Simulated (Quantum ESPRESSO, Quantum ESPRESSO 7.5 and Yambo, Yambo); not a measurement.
# GeH (chair-type functionalised monolayer): G0W0 with Yambo, start to end

Wanted: ground state, empty states, screening and self-energy for GeH (chair-type functionalised monolayer).

Main program and level: Quantum ESPRESSO 7.5 and Yambo 5.3.0; PBE and many-body steps on it, plane waves.

### Step 1. The starting structure

The cell holds 4 atoms: 2 Ge and 2 H. Its edges and angles: a = 4.071 Å, b = 4.071 Å, c = 17.000 Å, α = 90.0°, β = 90.0°, γ = 120.0°. Vacuum lies along c.

Coordinates:

```cif
data_structure
_symmetry_space_group_name_H-M 'P 1'
_symmetry_Int_Tables_number 1
_cell_length_a 4.0713
_cell_length_b 4.0713
_cell_length_c 17.0000
_cell_angle_alpha 90.000
_cell_angle_beta 90.000
_cell_angle_gamma 120.000
_cell_volume 244.03
loop_
_atom_site_label
_atom_site_type_symbol
_atom_site_fract_x
_atom_site_fract_y
_atom_site_fract_z
_atom_site_occupancy
Ge1 Ge 0.33333 0.66667 0.52162 1
Ge2 Ge 0.66667 0.33333 0.47838 1
H3 H 0.33333 0.66667 0.61288 1
H4 H 0.66667 0.33333 0.38712 1
```

The structure was relaxed with PBE. The runs that relaxed it are not among those shown.

### Step 2. Ground state

This step: Quantum ESPRESSO 7.5; DFT, PBE, plane waves, norm-conserving pseudopotentials.

The ground-state density comes first.

File pw.in:

```
&control
  calculation = 'scf'
  prefix = 'x'
  outdir = 'o'
  pseudo_dir = 'pseudo'
/
&system
  ibrav = 0
  nat = 4
  ntyp = 2
  ecutwfc = 116.0
  nbnd = 29
  force_symmorphic = .true.
/
&electrons
  conv_thr = 1e-10
  electron_maxstep = 80
  mixing_beta = 0.5
/
ATOMIC_SPECIES
  Ge 72.63 Ge.upf
  H 1.008 H.upf
CELL_PARAMETERS angstrom
  4.0713161143 -0.0000000001 0.0000000000
  -2.0356580571 3.5258631818 0.0000000000
  0.0000000000 0.0000000000 17.0000000000
ATOMIC_POSITIONS crystal
  Ge 0.3333333333 0.6666666667 0.5216208594
  Ge 0.6666666667 0.3333333333 0.4783791406
  H 0.3333333333 0.6666666667 0.6128782316
  H 0.6666666667 0.3333333333 0.3871217684
K_POINTS automatic
  9 9 1 0 0 0
```

Started as:

```bash
$ OMP_NUM_THREADS=1 mpirun -n 4 pw.x -nk 4 -in pw.in > pw.out
```

Log:

```text
Program PWSCF v.7.5 starts

     This program is part of the open-source Quantum ESPRESSO suite
     for quantum simulation of materials; please cite
         "P. Giannozzi et al., J. Phys.:Condens. Matter 21 395502 (2009);
         "P. Giannozzi et al., J. Phys.:Condens. Matter 29 465901 (2017);
         "P. Giannozzi et al., J. Chem. Phys. 152 154105 (2020);
     in publications or presentations arising from this work. More details at
     Message from routine setup:
     using ibrav=0 with symmetry is DISCOURAGED, use correct ibrav instead

     G-vector sticks info

     bravais-lattice index     =            0
     lattice parameter (alat)  =       7.6937  a.u.
     unit-cell volume          =    1646.8187 (a.u.)^3
     number of atoms/cell      =            4
     number of atomic types    =            2
     number of electrons       =        46.00
     number of Kohn-Sham states=           29
     kinetic-energy cutoff     =     116.0000  Ry
     charge density cutoff     =     464.0000  Ry
     scf convergence threshold =      1.0E-10
     mixing beta               =       0.5000
     number of iterations used =            8  plain     mixing
     Exchange-correlation= PBE
                           (   1   4   3   4   0   0   0)

     celldm(1)=   7.693672  celldm(2)=   0.000000  celldm(3)=   0.000000
     celldm(4)=   0.000000  celldm(5)=   0.000000  celldm(6)=   0.000000

     crystal axes: (cart. coord. in units of alat)
               a(1) = (   1.000000  -0.000000   0.000000 )
               a(2) = (  -0.500000   0.866025   0.000000 )
               a(3) = (   0.000000   0.000000   4.175554 )

     reciprocal axes: (cart. coord. in units 2 pi/alat)
               b(1) = (  1.000000  0.577350 -0.000000 )
               b(2) = (  0.000000  1.154701 -0.000000 )
               b(3) = ( -0.000000 -0.000000  0.239489 )
     Pseudo is Norm-conserving + core correction, Zval = 22.0
     Generated using ONCVPSP code by D. R. Hamann
     Using radial grid of 1560 points,  6 beta functions with:
     Pseudo is Norm-conserving, Zval =  1.0
     Generated using ONCVPSP code by D. R. Hamann
     Using radial grid of 1166 points,  3 beta functions with:
     Ge               22.00    72.63000     Ge( 1.00)
     H                 1.00     1.00800     H ( 1.00)

     12 Sym. Ops., with inversion, found

   Cartesian axes

     site n.     atom                  positions (alat units)
         1        Ge     tau(   1) = (  -0.0000000   0.5773503   2.1780560  )
         2        Ge     tau(   2) = (   0.5000000   0.2886751   1.9974979  )
         3        H      tau(   3) = (  -0.0000000   0.5773503   2.5591061  )
         4        H      tau(   4) = (   0.5000000   0.2886751   1.6164478  )

     number of k points=    12
                       cart. coord. in units 2pi/alat
        k(    1) = (   0.0000000   0.0000000   0.0000000), wk =   0.0246914
        k(    2) = (   0.0000000   0.1283001   0.0000000), wk =   0.1481481
        k(    3) = (   0.0000000   0.2566001   0.0000000), wk =   0.1481481
        k(    4) = (   0.0000000   0.3849002   0.0000000), wk =   0.1481481
        k(    5) = (   0.0000000   0.5132002   0.0000000), wk =   0.1481481
        k(    6) = (   0.1111111   0.1924501   0.0000000), wk =   0.1481481
        k(    7) = (   0.1111111   0.3207501   0.0000000), wk =   0.2962963
        k(    8) = (   0.1111111   0.4490502   0.0000000), wk =   0.2962963
        k(    9) = (   0.1111111   0.5773503   0.0000000), wk =   0.1481481
        k(   10) = (   0.2222222   0.3849002   0.0000000), wk =   0.1481481
        k(   11) = (   0.2222222   0.5132002   0.0000000), wk =   0.2962963
        k(   12) = (   0.3333333   0.5773503   0.0000000), wk =   0.0493827

     Dense  grid:   278087 G-vectors     FFT dimensions: (  54,  54, 225)

     Initial potential from superposition of free atoms

     starting charge      45.9983, renormalised to      46.0000
     Starting wfcs are   28 randomized atomic wfcs +    1 random wfcs

     per-process dynamical memory:   200.0 Mb

     Self-consistent Calculation

     iteration #  1     ecut=   116.00 Ry     beta= 0.50

     Threshold (ethr) on eigenvalues was too large:
     Diagonalizing with lowered threshold

     total energy              =   -1120.88443314 Ry
     estimated scf accuracy    <       0.13451443 Ry

     iteration #  2     ecut=   116.00 Ry     beta= 0.50

     total energy              =   -1120.88362289 Ry
     estimated scf accuracy    <       0.01860749 Ry

     iteration #  3     ecut=   116.00 Ry     beta= 0.50

     total energy              =   -1120.88506104 Ry
     estimated scf accuracy    <       0.00028287 Ry

     iteration #  4     ecut=   116.00 Ry     beta= 0.50

     total energy              =   -1120.88508282 Ry
     estimated scf accuracy    <       0.00004423 Ry

     iteration #  5     ecut=   116.00 Ry     beta= 0.50

     total energy              =   -1120.88508640 Ry
     estimated scf accuracy    <       0.00000088 Ry

     iteration #  6     ecut=   116.00 Ry     beta= 0.50

     total energy              =   -1120.88508658 Ry
     estimated scf accuracy    <       0.00000006 Ry

     iteration #  7     ecut=   116.00 Ry     beta= 0.50

     total energy              =   -1120.88508659 Ry
     estimated scf accuracy    <          4.8E-09 Ry

     iteration #  8     ecut=   116.00 Ry     beta= 0.50

     total energy              =   -1120.88508659 Ry
     estimated scf accuracy    <          1.6E-10 Ry

     iteration #  9     ecut=   116.00 Ry     beta= 0.50

     End of self-consistent calculation

          k = 0.0000 0.0000 0.0000 ( 34725 PWs)   bands (ev):

  -165.0931-165.0915-112.2405-112.2405-112.2317-112.2317-112.1939-112.1934
   -26.0882 -26.0882 -26.0225 -26.0225 -25.9956 -25.9475 -25.8576 -25.8576
   -25.8409 -25.8409 -13.1264  -8.2701  -4.5263  -2.0913  -2.0913  -1.0836
     1.7722   2.0443   2.0443   2.2581   3.2616

          k = 0.0000 0.1283 0.0000 ( 34705 PWs)   bands (ev):

  -165.0931-165.0916-112.2406-112.2403-112.2320-112.2317-112.1939-112.1934
   -26.0944 -26.0921 -26.0171 -26.0134 -25.9977 -25.9449 -25.8664 -25.8653
   -25.8352 -25.8337 -13.0018  -8.2860  -4.5369  -3.3568  -2.3489   0.0205
     1.8107   1.9037   2.4990   2.5354   3.4330

          k = 0.0000 0.2566 0.0000 ( 34735 PWs)   bands (ev):

  -165.0930-165.0917-112.2407-112.2398-112.2326-112.2315-112.1938-112.1934
   -26.1056 -26.0975 -26.0173 -25.9971 -25.9950 -25.9353 -25.8795 -25.8739
   -25.8313 -25.8245 -12.6361  -8.4266  -4.7490  -4.5395  -2.8571   0.2460
     2.1711   2.3093   3.2612   3.4871   3.5514

          k = 0.0000 0.3849 0.0000 ( 34745 PWs)   bands (ev):

     [... further k-points ...]

     highest occupied, lowest unoccupied level (ev):    -2.0913   -1.0836

!    total energy              =   -1120.88508659 Ry
     estimated scf accuracy    <          3.9E-11 Ry

     The total energy is the sum of the following terms:
     one-electron contribution =   -3072.29407231 Ry
     hartree contribution      =    1503.74820530 Ry
     xc contribution           =    -111.50877592 Ry
     ewald contribution        =     559.16955634 Ry

     convergence has been achieved in   9 iterations

     XML data file, charge density, pseudopotentials, collected wavefunctions

=------------------------------------------------------------------------------=
   JOB DONE.
=------------------------------------------------------------------------------=
```

Elapsed: 59 s, on 4 MPI ranks of Arm Neoverse V1, shared host; peak memory 1.2 GiB.

This step gave:

| Quantity | Value |
| --- | --- |
| total energy | -15250.4185 eV |
| gap | 1.008 eV |
| k of the valence top | 0, 0, 0 |
| k of the conduction bottom | 0, 0, 0 |
| least direct gap | 1.008 eV |

The gap is direct, at Γ.

### Step 3. Bands along the symmetry lines

Levels along a band path, at the cheap level, show where the edges lie and whether the meshes to come will hold them.

File pw.in:

```
&control
  calculation = 'bands'
  prefix = 'x'
  outdir = 'o'
  pseudo_dir = 'pseudo'
/
&system
  ibrav = 0
  nat = 4
  ntyp = 2
  ecutwfc = 116.0
  nbnd = 29
  force_symmorphic = .true.
/
&electrons
  conv_thr = 1e-9
  electron_maxstep = 80
  diago_full_acc = .true.
  diago_thr_init = 5e-6
/
ATOMIC_SPECIES
  Ge 72.63 Ge.upf
  H 1.008 H.upf
CELL_PARAMETERS angstrom
  4.0713161143 -0.0000000001 0.0000000000
  -2.0356580571 3.5258631818 0.0000000000
  0.0000000000 0.0000000000 17.0000000000
ATOMIC_POSITIONS crystal
  Ge 0.3333333333 0.6666666667 0.5216208594
  Ge 0.6666666667 0.3333333333 0.4783791406
  H 0.3333333333 0.6666666667 0.6128782316
  H 0.6666666667 0.3333333333 0.3871217684
K_POINTS crystal
  25
  0.00000000 0.00000000 0.00000000 1
  0.06250000 0.00000000 0.00000000 1
  0.12500000 0.00000000 0.00000000 1
  0.18750000 0.00000000 0.00000000 1
  0.25000000 0.00000000 0.00000000 1
  0.31250000 0.00000000 0.00000000 1
  0.37500000 0.00000000 0.00000000 1
  0.43750000 0.00000000 0.00000000 1
  0.50000000 0.00000000 0.00000000 1
  0.47916667 0.04166667 0.00000000 1
  0.45833333 0.08333333 0.00000000 1
  0.43750000 0.12500000 0.00000000 1
  0.41666666 0.16666666 0.00000000 1
  0.39583333 0.20833333 0.00000000 1
  0.37500000 0.25000000 0.00000000 1
  0.35416666 0.29166666 0.00000000 1
  0.33333333 0.33333333 0.00000000 1
  0.29166666 0.29166666 0.00000000 1
  0.25000000 0.25000000 0.00000000 1
  0.20833333 0.20833333 0.00000000 1
  0.16666666 0.16666666 0.00000000 1
  0.12500000 0.12500000 0.00000000 1
  0.08333333 0.08333333 0.00000000 1
  0.04166667 0.04166667 0.00000000 1
  0.00000000 0.00000000 0.00000000 1
```

Log:

```text
[banner, memory and clock lines left out]
Program PWSCF v.7.5 starts

     Atomic positions and unit cell read from directory:
     o/x.save/

     Message from routine setup:
     using ibrav=0 with symmetry is DISCOURAGED, use correct ibrav instead

     G-vector sticks info

     bravais-lattice index     =            0
     lattice parameter (alat)  =       7.6937  a.u.
     unit-cell volume          =    1646.8187 (a.u.)^3
     number of atoms/cell      =            4
     number of atomic types    =            2
     number of electrons       =        46.00
     number of Kohn-Sham states=           29
     kinetic-energy cutoff     =     116.0000  Ry
     charge density cutoff     =     464.0000  Ry
     Exchange-correlation= PBE
                           (   1   4   3   4   0   0   0)

     celldm(1)=   7.693672  celldm(2)=   0.000000  celldm(3)=   0.000000
     celldm(4)=   0.000000  celldm(5)=   0.000000  celldm(6)=   0.000000

     crystal axes: (cart. coord. in units of alat)
               a(1) = (   1.000000  -0.000000   0.000000 )
               a(2) = (  -0.500000   0.866025   0.000000 )
               a(3) = (   0.000000   0.000000   4.175554 )

     reciprocal axes: (cart. coord. in units 2 pi/alat)
               b(1) = (  1.000000  0.577350 -0.000000 )
               b(2) = (  0.000000  1.154701 -0.000000 )
               b(3) = ( -0.000000 -0.000000  0.239489 )
     Pseudo is Norm-conserving + core correction, Zval = 22.0
     Generated using ONCVPSP code by D. R. Hamann
     Using radial grid of 1560 points,  6 beta functions with:
     Pseudo is Norm-conserving, Zval =  1.0
     Generated using ONCVPSP code by D. R. Hamann
     Using radial grid of 1166 points,  3 beta functions with:
     Ge               22.00    72.63000     Ge( 1.00)
     H                 1.00     1.00800     H ( 1.00)

     12 Sym. Ops., with inversion, found

   Cartesian axes

     site n.     atom                  positions (alat units)
         1        Ge     tau(   1) = (  -0.0000000   0.5773503   2.1780560  )
         2        Ge     tau(   2) = (   0.5000000   0.2886751   1.9974979  )
         3        H      tau(   3) = (  -0.0000000   0.5773503   2.5591061  )
         4        H      tau(   4) = (   0.5000000   0.2886751   1.6164478  )

     number of k points=    25
                       cart. coord. in units 2pi/alat
        k(    1) = (   0.0000000   0.0000000   0.0000000), wk =   0.0800000
        k(    2) = (   0.0625000   0.0360844   0.0000000), wk =   0.0800000
        k(    3) = (   0.1250000   0.0721688   0.0000000), wk =   0.0800000
[...]
[... 13 further rows ...]
        k(   24) = (   0.0416667   0.0721688   0.0000000), wk =   0.0800000
        k(   25) = (   0.0000000   0.0000000   0.0000000), wk =   0.0800000

     Dense  grid:   278087 G-vectors     FFT dimensions: (  54,  54, 225)

     The potential is recalculated from file :
     o/x.save/charge-density

     Starting wfcs are   28 randomized atomic wfcs +    1 random wfcs

     Band Structure Calculation

     End of band structure calculation

          k = 0.0000 0.0000 0.0000 ( 34725 PWs)   bands (ev):

  -165.0931-165.0915-112.2405-112.2405-112.2317-112.2317-112.1939-112.1934
   -26.0882 -26.0882 -26.0225 -26.0225 -25.9955 -25.9475 -25.8576 -25.8576
   -25.8409 -25.8409 -13.1264  -8.2701  -4.5263  -2.0913  -2.0913  -1.0835
     1.7722   2.0444   2.0444   2.2581   3.2616

          k = 0.0625 0.0361 0.0000 ( 34703 PWs)   bands (ev):

  -165.0931-165.0915-112.2405-112.2404-112.2318-112.2317-112.1939-112.1934
   -26.0904 -26.0896 -26.0204 -26.0193 -25.9963 -25.9467 -25.8611 -25.8607
[...]
1.8107   1.8982   2.1974   2.3821   3.3250

          k = 0.1250 0.0722 0.0000 ( 34725 PWs)   bands (ev):

  -165.0931-165.0916-112.2406-112.2402-112.2320-112.2316-112.1938-112.1934
[...]
1.8239   1.9382   2.5894   2.6071   3.4690

[...]
k = 0.0417 0.0722 0.0000 ( 34683 PWs)   bands (ev):

  -165.0931-165.0915-112.2405-112.2404-112.2318-112.2317-112.1939-112.1934
[...]
1.8242   1.8572   2.2602   2.4070   3.3434

          k = 0.0000 0.0000 0.0000 ( 34725 PWs)   bands (ev):

  -165.0931-165.0915-112.2405-112.2405-112.2317-112.2317-112.1939-112.1934
   -26.0882 -26.0882 -26.0225 -26.0225 -25.9955 -25.9475 -25.8576 -25.8576
   -25.8409 -25.8409 -13.1264  -8.2701  -4.5263  -2.0913  -2.0913  -1.0835
     1.7722   2.0444   2.0444   2.2581   3.2616

     XML data file, pseudopotentials, collected wavefunctions
```

Wall time 29 s (4 MPI ranks); peak memory 0.91 GiB; 1.9 min of CPU time.

Numbers from this step:

* gap: 1.008 eV
* k of the valence top: 0, 0, 0
* k of the conduction bottom: 0, 0, 0
* least direct gap: 1.008 eV

The gap is 1.008 eV, as in the run before at this level.

The electronic bands at the labelled points (eV, zero at the top of the highest filled band):

```csv
point,band 20,band 21,band 22,band 23,band 24,band 25,band 26,band 27
Γ,-6.18,-2.44,0.00,0.00,1.01,3.86,4.14,4.14
halfway,-6.42,-2.89,-2.49,-0.89,2.27,4.34,4.47,5.54
M,-7.65,-3.56,-2.75,-1.48,1.95,3.84,4.75,6.62
halfway,-7.80,-3.43,-2.81,-2.40,3.57,4.02,4.91,5.34
K,-8.37,-3.17,-3.00,-3.00,4.38,4.59,4.59,6.74
halfway,-6.56,-3.00,-2.59,-1.54,3.68,3.81,4.52,5.30
Γ,-6.18,-2.44,0.00,0.00,1.01,3.86,4.14,4.14
```

The electronic bands as a text plot (rows in eV, shown from -8.0 to 4.3 only):

```
    4.1 |++++++++++++++++++++++++++++++++  +++++++++   ++++++++++
    3.6 |                          +                +++++++++
    3.1 |                        ++                    +++
    2.5 |      +++              +                         +++
    2.0 |    ++   ++++++++++++++
    1.5 | +++                                                +++
    1.0 |+                                                      +
    0.5 |
    0.0 |****                                                ****
   -0.5 | ********                                        ******
   -1.1 |         *****                                ***
   -1.6 |    **        **********                   ***   ***
   -2.1 |      ***               **              ***
   -2.6 |*****************************     **********************
   -3.1 |         *****             *******************
   -3.6 |              *************
   -4.1 |
   -4.7 |
   -5.2 |
   -5.7 |
   -6.2 |************                                  **********
   -6.7 |            **                          ******
   -7.2 |              *****                  ***
   -7.7 |                   **********     ***
         Γ                   M           K                      Γ
```

(Continued in part 2 of 3.)

[Paths, hosts, dates, memory and timing lines, banners, echoed tables and standing remarks are left out of the program output.]

[Logs are printed without paths, hosts, clocks, repeated set-up lines and the standing remarks that a program may print on its own settings, such as how far it seeks lower states.]

[Runs of the session that timed out or met a known fault of the program may be left out.]

[Hosts, paths, dates, database ids (printed as entryN), source tags and the programs' standing remarks are cut or masked in the printed files.]
